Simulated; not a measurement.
# Ge2Sb2Te5 (P-3m1): the gap under strain at three levels, part 2 of 5

Does the cheap functional get the change of gap under strain right for Ge2Sb2Te5 (P-3m1)?

A semilocal functional, HSE06 and G0W0, plane waves, PAW. Known limits of the many-body steps: not at the basis limit; model gap, bands may invert with spin-orbit coupling; mesh may overstate the screening; no spin-orbit coupling; coarse k mesh.

So far. Step 3 (Unstrained: PBE): The gap is indirect, with the least direct gap 0.04 eV higher. Step 4 (Unstrained: G0W0): The gap on the mesh goes from 0.36 eV to 0.46 eV, a correction of +0.10 eV. Between the two edge states, bare exchange in place of the xc potential would open the gap by 2.83 eV, and correlation takes back 2.72 eV. The start differs from the 0.32 eV found before because this mesh misses an edge.

## 5. Unstrained: HSE06

The screened hybrid is the usual rung above semilocal functionals: a quarter of exact exchange, cut off beyond a few ångström.

This step: DFT, HSE06, plane waves, PAW; PAW set soft_1.

The input, input.yaml:

```yaml
crystal:
  lattice:
    - [4.2940644248, 0.0, 0.0]
    - [-2.1470322124, 3.7187688774, 0.0]
    - [0.0, 0.0, 17.101346]
  atoms:
    - { symbol: Ge, position: [0.3333333333, 0.6666666667, 0.8998167825] }
    - { symbol: Ge, position: [0.6666666667, 0.3333333333, 0.1001832175] }
    - { symbol: Sb, position: [0.0, 0.0, 0.6846797893] }
    - { symbol: Sb, position: [0.0, 0.0, 0.3153202107] }
    - { symbol: Te, position: [0.0, 0.0, 0.0] }
    - { symbol: Te, position: [0.6666666667, 0.3333333333, 0.8026262036] }
    - { symbol: Te, position: [0.3333333333, 0.6666666667, 0.1973737964] }
    - { symbol: Te, position: [0.3333333333, 0.6666666667, 0.5850722908] }
    - { symbol: Te, position: [0.6666666667, 0.3333333333, 0.4149277092] }
kpoints:
  mp_grid: { grid: [6, 6, 2] }
  band_path:
    path:
      - [0.0, 0.0, 0.0]
      - [0.5, 0.0, 0.0]
      - [0.33333333, 0.33333333, 0.0]
      - [0.0, 0.0, 0.5]
      - [0.5, 0.0, 0.5]
      - [0.33333333, 0.33333333, 0.5]
      - [0.066666666, 0.066666666, 0.0]
    npoints: 1
hamiltonian:
  xc: hse06
  pseudopotentials: { kind: paw, paw: { folder: soft_1 } }
scf:
  occupations: { method: fixed }
  n_extra_bands: 7
output:
  eigenvalues: true
```

Command:

```console
$ dft run input.yaml --threads 2 --pin off --max-ram 92160MiB --backend cuda --events-out ev --progress --plain --runs-dir out --devices 1 --max-vram 13GiB
```

Numbers of over 12 decimals in the logs are rounded to 6 here.

Output:

```text
[...]
GPUs: using 1 of 1 available (devices: 1).
[...]
davidson cushion auto → on  (no smearing: the cushion is to keep the highest requested band from converging to the state above it; pin scf.eigensolver.cushion to override)
[...]
GPU FFT provider: cuFFT
GPU libraries: cuBLAS 13.8.2, cuFFT 12.4.0, cuSOLVER 12.3.4
Crystal: 9 atoms, lattice volume = 273.085 Å³
Basis set: ecut = 420 eV, 5295 PW (Γ)
Bands: 76, of which v1, the nominal top of the filled ones, is band 69 counted from 1 (68 counted from 0)
Symmetry: 12 space group operations
[...]
k-points: 14 of 72
[...]
GPU buffer pool allocated for 108000 grid points (all kernels)
[...]
SCF iter   1: F=—  HF=-56460.591040 eV  |F-HF|=—  |Δ(HF+E_count)|=         —  Δρ=1.52e-2  dr2=9.78e0  ethr=1.00e-1  ⟨swp⟩=4.2  Hψ=2797  notcnv=0
[...]
hybrid SCF converged: 2 outer / 11 inner (+10 warm-up), last move |dexx| = 3.56e-6 eV, tail = 1.87e-7 eV
Stability not checked: this state was not tested for a lower state beside it, because the functional holds exact exchange (a hybrid, or Hartree-Fock), whose exchange loop this test does not read (fock_operator; see scf.lower_state_search)
Free energy (F): -56492.185303 eV
Frozen-core exchange: fock
[...]
Internal energy: -56492.185303 eV  (E = F + TS)
E sigma→0 (E₀):  -56492.185303 eV
Fermi energy:    8.964561 eV
[...]
--- Band table (eV; the first three rows and the last of 14) ---
  k-point 0: bands = [... 65 lower, 7.4724, 7.9320, 8.2096, 8.9646, 9.5278, 9.5278, 9.6378, 10.1976, ... 3 higher]
  k-point 1: bands = [... 65 lower, 7.3897, 7.6048, 8.3784, 8.8649, 9.7053, 9.7053, 9.8312, 9.8993, ... 3 higher]
  k-point 2: bands = [... 65 lower, 7.6750, 7.7156, 8.2846, 8.7580, 9.9047, 9.9109, 10.5135, 10.5559, ... 3 higher]
  k-point 13: bands = [... 65 lower, 7.1200, 7.6394, 7.6394, 7.7280, 10.9380, 10.9380, 11.1941, 11.1941, ... 3 higher]
```

Run time: 90 s. Hardware: 1 × NVIDIA H100 80GB HBM3 (shared by 6 runs) with 2 threads of AMD EPYC 7R13 (Zen 3), shared host; peak memory 2.2 GiB; 2.4 min of CPU time.

Numbers from this step:

| Quantity | Value |
| --- | --- |
| gap | 0.5578 eV |
| valence top at | Γ |
| conduction bottom at | k = (0.067, 0.067, 0.000) |
| least direct gap | 0.5632 eV |
| exact-exchange fraction | 0.25 |

The gap stands +0.24 eV against PBE.

## 6. Hydrostatic +0.5 %: relaxing the ions

This step: DFT, PBE, plane waves, PAW; PAW set soft_1.

The cell differs from the one that the last finished run ended in (a 4.294 → 4.316 Å, b 4.294 → 4.316 Å, c 17.101 → 17.187 Å).

The input, input.yaml:

```yaml
crystal:
  lattice:
    - [4.3155347469, 0.0, 0.0]
    - [-2.1577673735, 3.7373627218, 0.0]
    - [0.0, 0.0, 17.18685273]
  atoms:
    - { symbol: Ge, position: [0.3333333333, 0.6666666667, 0.8998167825] }
    - { symbol: Ge, position: [0.6666666667, 0.3333333333, 0.1001832175] }
    - { symbol: Sb, position: [0.0, 0.0, 0.6846797893] }
    - { symbol: Sb, position: [0.0, 0.0, 0.3153202107] }
    - { symbol: Te, position: [0.0, 0.0, 0.0] }
    - { symbol: Te, position: [0.6666666667, 0.3333333333, 0.8026262036] }
    - { symbol: Te, position: [0.3333333333, 0.6666666667, 0.1973737964] }
    - { symbol: Te, position: [0.3333333333, 0.6666666667, 0.5850722908] }
    - { symbol: Te, position: [0.6666666667, 0.3333333333, 0.4149277092] }
kpoints:
  mp_grid: { grid: [6, 6, 2] }
hamiltonian:
  xc: pbe
  pseudopotentials: { kind: paw, paw: { folder: soft_1 } }
scf:
  occupations: { method: fermi_dirac, width: 0.02 }
relax:
  f_tol: 0.01
```

Output:

```text
GPUs: using 1 of 1 available (devices: 1).
[...]
GPU FFT provider: cuFFT
GPU libraries: cuBLAS 13.8.2, cuFFT 12.4.0, cuSOLVER 12.3.4
Crystal: 9 atoms, lattice volume = 277.202 Å³
Basis set: ecut = 420 eV, 5427 PW (Γ), exchange–correlation on 60×60×240 points (8 copies of the dense FFT grid, shifted against one another)
Bands: 83, of which v1, the nominal top of the filled ones, is band 69 counted from 1 (68 counted from 0)
[...]
atoms:
    - { symbol: Ge, position: [0.333333, 0.666667, 0.900154] }
    - { symbol: Ge, position: [0.666667, 0.333333, 0.099846] }
    - { symbol: Sb, position: [0, 0, 0.686008] }
    - { symbol: Sb, position: [0, 0, 0.313992] }
    - { symbol: Te, position: [0, 0, 0.0] }
    - { symbol: Te, position: [0.666667, 0.333333, 0.803470] }
    - { symbol: Te, position: [0.333333, 0.666667, 0.196530] }
    - { symbol: Te, position: [0.333333, 0.666667, 0.587309] }
    - { symbol: Te, position: [0.666667, 0.333333, 0.412691] }
[key lines of the parts left out:]
SCF converged after 5 iterations
Free energy (F): -56460.366332 eV
Fermi energy:    9.049980 eV
```

Run time: 11 s. Hardware: 1 × NVIDIA H100 80GB HBM3 (shared by 6 runs) with 2 threads; peak memory 1 GiB; 8.4 s of CPU time.

Relaxation path:

```
step  energy less that of the first step (eV)  largest force component (eV/Å)
   1                                   0.0000                          0.0983
   2                                  -0.0026                          0.0377
   3                                  -0.0029                          0.0039
```

Forces are held to the 12 operations that the run works with; a distortion that breaks them can't arise in this run.

The atoms that moved most (Å):

```
atom     dx     dy      dz  length
 Te8  0.000  0.000   0.038   0.038
 Te9  0.000  0.000  -0.038   0.038
 Sb4  0.000  0.000  -0.023   0.023
 Sb3  0.000  0.000   0.023   0.023
 Te6  0.000  0.000   0.014   0.014
 Te7  0.000  0.000  -0.014   0.014
 Ge1  0.000  0.000   0.006   0.006
 Ge2  0.000  0.000  -0.006   0.006
```

## 7. Hydrostatic +0.5 %: PBE

The input, input.yaml:

```yaml
crystal:
  lattice:
    - [4.3155347469, 0.0, 0.0]
    - [-2.1577673735, 3.7373627218, 0.0]
    - [0.0, 0.0, 17.18685273]
  atoms:
    - { symbol: Ge, position: [0.3333333333, 0.6666666667, 0.9001538713] }
    - { symbol: Ge, position: [0.6666666667, 0.3333333333, 0.0998461287] }
    - { symbol: Sb, position: [0.0, 0.0, 0.6860084116] }
    - { symbol: Sb, position: [0.0, 0.0, 0.3139915884] }
    - { symbol: Te, position: [0.0, 0.0, 0.0] }
    - { symbol: Te, position: [0.6666666667, 0.3333333333, 0.8034695219] }
    - { symbol: Te, position: [0.3333333333, 0.6666666667, 0.1965304781] }
    - { symbol: Te, position: [0.3333333333, 0.6666666667, 0.5873085844] }
    - { symbol: Te, position: [0.6666666667, 0.3333333333, 0.4126914156] }
kpoints:
  mp_grid: { grid: [6, 6, 2] }
  band_path:
    path:
      - [0.0, 0.0, 0.0]
      - [0.5, 0.0, 0.0]
      - [0.33333333, 0.33333333, 0.0]
      - [0.0, 0.0, 0.5]
      - [0.5, 0.0, 0.5]
      - [0.33333333, 0.33333333, 0.5]
      - [0.066666666, 0.066666666, 0.0]
    npoints: 1
hamiltonian:
  xc: pbe
  pseudopotentials: { kind: paw, paw: { folder: soft_1 } }
scf:
  occupations: { method: fermi_dirac, width: 0.02 }
  n_extra_bands: 7
output:
  eigenvalues: true
  forces: true
  stress: true
```

Output:

```text
[...]
GPUs: using 1 of 1 available (devices: 1).
[...]
GPU FFT provider: cuFFT
GPU libraries: cuBLAS 13.8.2, cuFFT 12.4.0, cuSOLVER 12.3.4
Crystal: 9 atoms, lattice volume = 277.202 Å³
Basis set: ecut = 420 eV, 5427 PW (Γ), exchange–correlation on 60×60×240 points (8 copies of the dense FFT grid, shifted against one another)
[...]
k-point 0: bands = [... 65 lower, 7.6752, 7.8584, 8.1747, 8.8492, 9.2576, 9.2888, 9.2888, 9.8753, ... 3 higher]
  k-point 1: bands = [... 65 lower, 7.6070, 7.6581, 8.2711, 8.7512, 9.4319, 9.4337, 9.4337, 9.6396, ... 3 higher]
  k-point 2: bands = [... 65 lower, 7.7664, 7.8973, 8.3247, 8.7127, 9.5368, 9.6306, 10.1733, 10.1786, ... 3 higher]
  k-point 13: bands = [... 65 lower, 7.2744, 7.7739, 7.7739, 7.8953, 10.5288, 10.5288, 10.7909, 10.7909, ... 3 higher]
[key lines of the parts left out:]
SCF converged after 11 iterations
Free energy (F): -56460.366332 eV
Fermi energy:    9.049955 eV
P = ⅓ Tr σ = 0.1294 GPa (1.294 kbar)
```

Wall time 9.2 s (1 × NVIDIA H100 80GB HBM3 (shared by 6 runs) with 2 threads); peak memory 0.99 GiB.

Numbers from this step:

- pressure: 0.1294 GPa
- gap: 0.3757 eV
- valence top at: Γ
- conduction bottom at: k = (0.067, 0.067, 0.000)
- least direct gap: 0.4084 eV

The gap is indirect, with the least direct gap 0.03 eV higher.

## 8. Hydrostatic +0.5 %: G0W0

This step: G0W0 on PBE, plane waves, PAW; PAW set soft_1.

input.yaml, the sections that differ from step 7:

```yaml
kpoints:
  mp_grid: { grid: [6, 6, 2] }
scf:
  occupations: { method: fixed }
gw:
  n_empty_bands: 1027
  ecut_chi: 140.0
  qp_bands: [v3, c3]
  qp_kpoints: band_edges
  screening: { model: contour_deformation }
# crystal, hamiltonian: as in step 7
# output: removed
```

Output:

```text
GPUs: using 1 of 1 available (devices: 1).
[...]
GPU FFT provider: cuFFT
GPU libraries: cuBLAS 13.8.2, cuFFT 12.4.0, cuSOLVER 12.3.4
Crystal: 9 atoms, lattice volume = 277.202 Å³
Basis set: ecut = 420 eV, 5427 PW (Γ)
Bands: 83, of which v1, the nominal top of the filled ones, is band 69 counted from 1 (68 counted from 0)
Symmetry: 12 space group operations
[...]
k-points: 14 of 72
[...]
1    68      8.2711   -13.9762    -0.1186   -13.8189  0.7486     7.9925     7.9952  root
[...]
13    69      7.8953   -14.5611     0.7254   -13.4773  0.7358     7.5274     7.5370  root
    13    70     10.5288    -9.9820    -3.5649   -13.4090  0.7285    10.3916    10.3909  root
    13    71     10.5288    -9.9820    -3.5649   -13.4090  0.7285    10.3916    10.3909  root
    13    72     10.7909   -10.0449    -3.6625   -13.5752  0.7278    10.6594    10.6587  root
[key lines of the parts left out:]
SCF converged after 10 iterations
Free energy (F): -56460.366324 eV
Fermi energy:    8.849132 eV
```

Elapsed: 2.9 min, on 1 × NVIDIA H100 80GB HBM3 (shared by 6 runs) with 2 threads; peak memory 5.3 GiB.

This step gave:

```
bands summed                                 : 1096
RPA ε∞ on this mesh (eigenvalues)            : 37.97, 62.86, 62.86
plane waves in the screening matrix          : 1011
G0W0 gap on the mesh                         : 0.5575 eV
k of the valence top                         : 0, 0, 0
k of the conduction bottom                   : 0, 0, 0
starting gap on the mesh                     : 0.4085 eV
least direct G0W0 gap on the computed points : 0.5575 eV
```

The gap on the mesh goes from 0.41 eV to 0.56 eV, a correction of +0.15 eV. Between the two edge states, bare exchange in place of the xc potential would open the gap by 3.23 eV, and correlation takes back 3.08 eV. The start differs from the 0.38 eV found before because this mesh misses an edge.

## 9. Hydrostatic +0.5 %: HSE06

This step: DFT, HSE06, plane waves, PAW; PAW set soft_1.

input.yaml, as its differences from that of step 8:

```diff
@@ -17,4 +17,14 @@
   mp_grid: { grid: [6, 6, 2] }
+  band_path:
+    path:
+      - [0.0, 0.0, 0.0]
+      - [0.5, 0.0, 0.0]
+      - [0.33333333, 0.33333333, 0.0]
+      - [0.0, 0.0, 0.5]
+      - [0.5, 0.0, 0.5]
+      - [0.33333333, 0.33333333, 0.5]
+      - [0.066666666, 0.066666666, 0.0]
+    npoints: 1
 hamiltonian:
-  xc: pbe
+  xc: hse06
   pseudopotentials: { kind: paw, paw: { folder: soft_1 } }
@@ -22,7 +32,4 @@
   occupations: { method: fixed }
-gw:
-  n_empty_bands: 1027
-  ecut_chi: 140.0
-  qp_bands: [v3, c3]
-  qp_kpoints: band_edges
-  screening: { model: contour_deformation }
+  n_extra_bands: 7
+output:
+  eigenvalues: true
```

Output:

```text
[...]
GPUs: using 1 of 1 available (devices: 1).
[...]
GPU FFT provider: cuFFT
GPU libraries: cuBLAS 13.8.2, cuFFT 12.4.0, cuSOLVER 12.3.4
Crystal: 9 atoms, lattice volume = 277.202 Å³
Basis set: ecut = 420 eV, 5427 PW (Γ)
Bands: 76, of which v1, the nominal top of the filled ones, is band 69 counted from 1 (68 counted from 0)
Symmetry: 12 space group operations
[...]
k-points: 14 of 72
[...]
Fermi energy:    8.660591 eV
[...]
--- Band table (eV; the first three rows and the last of 14) ---
  k-point 0: bands = [... 65 lower, 7.2511, 7.6801, 7.9662, 8.6606, 9.3214, 9.3214, 9.3887, 9.9557, ... 3 higher]
  k-point 1: bands = [... 65 lower, 7.1828, 7.3851, 8.1197, 8.5737, 9.4768, 9.4768, 9.5557, 9.6948, ... 3 higher]
  k-point 2: bands = [... 65 lower, 7.4796, 7.4971, 8.0481, 8.4976, 9.6682, 9.6992, 10.2775, 10.3341, ... 3 higher]
  k-point 13: bands = [... 65 lower, 6.9075, 7.4664, 7.4664, 7.5696, 10.7012, 10.7012, 10.9850, 10.9850, ... 3 higher]
[key lines of the parts left out:]
Free energy (F): -56492.172376 eV
```

It took 1.9 min on 1 × NVIDIA H100 80GB HBM3 (shared by 6 runs) with 2 threads; peak memory 2.2 GiB; 3.4 min of CPU time.

Numbers from this step:

* gap: 0.6279 eV
* valence top at: Γ
* conduction bottom at: k = (0.067, 0.067, 0.000)
* least direct gap: 0.6608 eV

The gap stands +0.25 eV against PBE.

## 10. Hydrostatic +1.0 %: relaxing the ions

This step: DFT, PBE, plane waves, PAW; PAW set soft_1.

The cell differs from the one that the last finished run ended in (a 4.316 → 4.337 Å, b 4.316 → 4.337 Å, c 17.187 → 17.272 Å).

The input, input.yaml:

```yaml
crystal:
  lattice:
    - [4.3370050691, 0.0, 0.0]
    - [-2.1685025345, 3.7559565662, 0.0]
    - [0.0, 0.0, 17.27235946]
  atoms:
    - { symbol: Ge, position: [0.3333333333, 0.6666666667, 0.8998167825] }
    - { symbol: Ge, position: [0.6666666667, 0.3333333333, 0.1001832175] }
    - { symbol: Sb, position: [0.0, 0.0, 0.6846797893] }
    - { symbol: Sb, position: [0.0, 0.0, 0.3153202107] }
    - { symbol: Te, position: [0.0, 0.0, 0.0] }
    - { symbol: Te, position: [0.6666666667, 0.3333333333, 0.8026262036] }
    - { symbol: Te, position: [0.3333333333, 0.6666666667, 0.1973737964] }
    - { symbol: Te, position: [0.3333333333, 0.6666666667, 0.5850722908] }
    - { symbol: Te, position: [0.6666666667, 0.3333333333, 0.4149277092] }
kpoints:
  mp_grid: { grid: [6, 6, 2] }
hamiltonian:
  xc: pbe
  pseudopotentials: { kind: paw, paw: { folder: soft_1 } }
scf:
  occupations: { method: fermi_dirac, width: 0.02 }
relax:
  f_tol: 0.01
```

Output:

```text
GPUs: using 1 of 1 available (devices: 1).
[...]
GPU FFT provider: cuFFT
GPU libraries: cuBLAS 13.8.2, cuFFT 12.4.0, cuSOLVER 12.3.4
Crystal: 9 atoms, lattice volume = 281.360 Å³
Basis set: ecut = 420 eV, 5535 PW (Γ), exchange–correlation on 60×60×240 points (8 copies of the dense FFT grid, shifted against one another)
Bands: 83, of which v1, the nominal top of the filled ones, is band 69 counted from 1 (68 counted from 0)
[...]
- { symbol: Ge, position: [0.333333, 0.666667, 0.900675] }
    - { symbol: Ge, position: [0.666667, 0.333333, 0.099325] }
    - { symbol: Sb, position: [0, -9.017390083847136e-19, 0.687739] }
    - { symbol: Sb, position: [0, 9.017390083847136e-19, 0.312261] }
    - { symbol: Te, position: [0, 0, 0.0] }
    - { symbol: Te, position: [0.666667, 0.333333, 0.804593] }
    - { symbol: Te, position: [0.333333, 0.666667, 0.195407] }
    - { symbol: Te, position: [0.333333, 0.666667, 0.589959] }
    - { symbol: Te, position: [0.666667, 0.333333, 0.410041] }
[key lines of the parts left out:]
SCF converged after 2 iterations
Free energy (F): -56460.363870 eV
Fermi energy:    8.784285 eV
```

It took 16 s on 1 × NVIDIA H100 80GB HBM3 (shared by 6 runs) with 2 threads; peak memory 1 GiB; 21 s of CPU time.

Relaxation path:

```
step  energy less that of the first step (eV)  largest force component (eV/Å)
   1                                   0.0000                          0.1920
   2                                  -0.0108                          0.0623
   3                                  -0.0116                          0.0077
   4                                  -0.0116                          0.0077
```

The run keeps the 12 symmetry operations that it works with, so distortions that break them were not tested.

The atoms that moved most (Å):

```
atom     dx     dy      dz  length
 Te9  0.000  0.000  -0.084   0.084
 Te8  0.000  0.000   0.084   0.084
 Sb4  0.000  0.000  -0.053   0.053
 Sb3  0.000  0.000   0.053   0.053
 Te7  0.000  0.000  -0.034   0.034
 Te6  0.000  0.000   0.034   0.034
 Ge1  0.000  0.000   0.015   0.015
 Ge2  0.000  0.000  -0.015   0.015
```

## 11. Hydrostatic +1.0 %: PBE

The input, input.yaml:

```yaml
crystal:
  lattice:
    - [4.3370050691, 0.0, 0.0]
    - [-2.1685025345, 3.7559565662, 0.0]
    - [0.0, 0.0, 17.27235946]
  atoms:
    - { symbol: Ge, position: [0.3333333333, 0.6666666667, 0.9006745716] }
    - { symbol: Ge, position: [0.6666666667, 0.3333333333, 0.0993254284] }
    - { symbol: Sb, position: [0.0, 0.0, 0.6877389349] }
    - { symbol: Sb, position: [0.0, 0.0, 0.3122610651] }
    - { symbol: Te, position: [0.0, 0.0, 0.0] }
    - { symbol: Te, position: [0.6666666667, 0.3333333333, 0.8045932636] }
    - { symbol: Te, position: [0.3333333333, 0.6666666667, 0.1954067364] }
    - { symbol: Te, position: [0.3333333333, 0.6666666667, 0.5899588582] }
    - { symbol: Te, position: [0.6666666667, 0.3333333333, 0.4100411418] }
kpoints:
  mp_grid: { grid: [6, 6, 2] }
  band_path:
    path:
      - [0.0, 0.0, 0.0]
      - [0.5, 0.0, 0.0]
      - [0.33333333, 0.33333333, 0.0]
      - [0.0, 0.0, 0.5]
      - [0.5, 0.0, 0.5]
      - [0.33333333, 0.33333333, 0.5]
      - [0.066666666, 0.066666666, 0.0]
    npoints: 1
hamiltonian:
  xc: pbe
  pseudopotentials: { kind: paw, paw: { folder: soft_1 } }
scf:
  occupations: { method: fermi_dirac, width: 0.02 }
  n_extra_bands: 7
output:
  eigenvalues: true
  forces: true
  stress: true
```

Output:

```text
[...]
GPUs: using 1 of 1 available (devices: 1).
[...]
GPU FFT provider: cuFFT
GPU libraries: cuBLAS 13.8.2, cuFFT 12.4.0, cuSOLVER 12.3.4
Crystal: 9 atoms, lattice volume = 281.360 Å³
Basis set: ecut = 420 eV, 5535 PW (Γ), exchange–correlation on 60×60×240 points (8 copies of the dense FFT grid, shifted against one another)
[...]
k-point 0: bands = [... 65 lower, 7.4545, 7.6229, 7.9471, 8.5546, 9.0135, 9.0818, 9.0818, 9.6023, ... 3 higher]
  k-point 1: bands = [... 65 lower, 7.3983, 7.4517, 8.0294, 8.4733, 9.1593, 9.2050, 9.2050, 9.4381, ... 3 higher]
  k-point 2: bands = [... 65 lower, 7.5768, 7.6805, 8.0967, 8.4637, 9.3019, 9.4256, 9.9475, 9.9527, ... 3 higher]
  k-point 13: bands = [... 65 lower, 7.0688, 7.6088, 7.6088, 7.7417, 10.2967, 10.2967, 10.5521, 10.5939, ... 3 higher]
[key lines of the parts left out:]
SCF converged after 10 iterations
Free energy (F): -56460.363870 eV
Fermi energy:    8.784254 eV
P = ⅓ Tr σ = -0.3151 GPa (-3.151 kbar)
```

Elapsed: 11 s, on 1 × NVIDIA H100 80GB HBM3 (shared by 6 runs) with 2 threads; peak memory 0.98 GiB.

This step gave:

| Item | Value |
| --- | --- |
| pressure | -0.3151 GPa |
| gap | 0.4391 eV |
| valence top at | Γ |
| conduction bottom at | k = (0.067, 0.067, 0.000) |
| least direct gap | 0.4589 eV |

The gap is indirect, with the least direct gap 0.020 eV higher.

[end of part 2 of 5]

[Paths, hosts, dates, memory and timing lines, banners, echoed tables and standing remarks are left out of the program output.]

[Logs are printed without paths, hosts, clocks, repeated set-up lines and the standing remarks that a program may print on its own settings, such as how far it seeks lower states.]

[Runs of the session that timed out or met a known fault of the program may be left out.]

[Cells called generated may have been cut or substituted from an entry of the Crystallography Open Database or the Materials Project.]

[Hosts, paths, dates, database ids (printed as entryN), source tags and the programs' standing remarks are cut or masked in the printed files.]
